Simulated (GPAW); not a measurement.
## Y2NS2 MXene monolayer: dipole along the normal against field, fitted and tested on a withheld row

System: Y2NS2 MXene monolayer, 2 S, 2 Y and 1 N in the cell. Cell as run: a = 3.676, b = 3.676, c = 21.964 Å, angles 90.0, 90.0, 120.0°, 5 atoms. From the study “Screening of a field by Y2NS2 MXene monolayer”.

Method: GPAW, PAW setups; layer in a repeated cell with vacuum, relaxation of atoms and in-plane cell; induced dipole against applied field (GPAW 26.7.0). Settings shared by all rows: cutoff 500 eV. The cell holds an odd number of electrons, so without spin polarisation it must come out metallic and without a moment, whatever its true state. The layer's cell and atoms come from the relaxation; spin-orbit coupling and temperature are left out.

The table, with one value held back:

| field (V/Å) | dipole along the normal (e·Å) |
| --- | --- |
| -0.2 | -0.1011 |
| -0.1 | -0.0506 |
| -0.05 | -0.0253 |
| 0 | 0.0002 |
| 0.05 | 0.0253 |
| 0.1 | 0.0506 |
| 0.2 | 0.1011 |
| 0.3 | ? |

Q: What dipole along the normal should the row at field = 0.3 V/Å hold? Fit a suitable law to the other rows.

**Law.** In a weak field the induced dipole is proportional to the field, so the points should lie on a straight line whose intercept is the permanent dipole. In symbols, p = c0 + c1 F, with dipole along the normal in e·Å.

**Fit.** Least squares on 7 rows: the means are -3.9651e-18 for F and 2.8571e-5 for the value; the sums about the means are Sxx = 0.105 and Sxy = 0.05309. So c1 = Sxy/Sxx = 0.505619 and c0 = 2.8571e-5 − c1 × (-3.9651e-18) = 2.8571e-5.

| field (V/Å) | computed | fit | computed − fit |
| --- | --- | --- | --- |
| -0.2 | -0.1011 | -0.10110 | 0.00000 |
| -0.1 | -0.0506 | -0.05053 | -0.00007 |
| -0.05 | -0.0253 | -0.02525 | -0.00005 |
| 0 | 0.0002 | 0.00003 | 0.00017 |
| 0.05 | 0.0253 | 0.02531 | -0.00001 |
| 0.1 | 0.0506 | 0.05059 | 0.00001 |
| 0.2 | 0.1011 | 0.10115 | -0.00005 |

The slope, 0.506 e Å²/V, is the response of the cell; times 14.40 eV Å it is a polarisability volume α of 7.28 Å³. Over the cell's area of 11.7 Å², 4πα/A = 7.82 Å, which in a slab model is d (1 − 1/ε).

**Prediction.** At field = 0.3 V/Å the law predicts 0.15171 e·Å. The computed value is 0.1517 e·Å, within one unit of its last digit of the prediction. The row lies beyond the fitted rows, so this is an extrapolation. The miss is of the size of the rounding of the printed values.

Measured cost of this study's runs, whether or not they are used above (GPAW, whole script, PBE, Y2S2N, 5 atoms, k-mesh 9×9, cutoff 500 eV): 8 runs, 47 s to 3.2 min each, on 1 thread of Arm Neoverse V1, shared host.

[Hosts, paths, dates, database ids (printed as entryN), source tags and the programs' standing remarks are cut or masked in the printed files.]
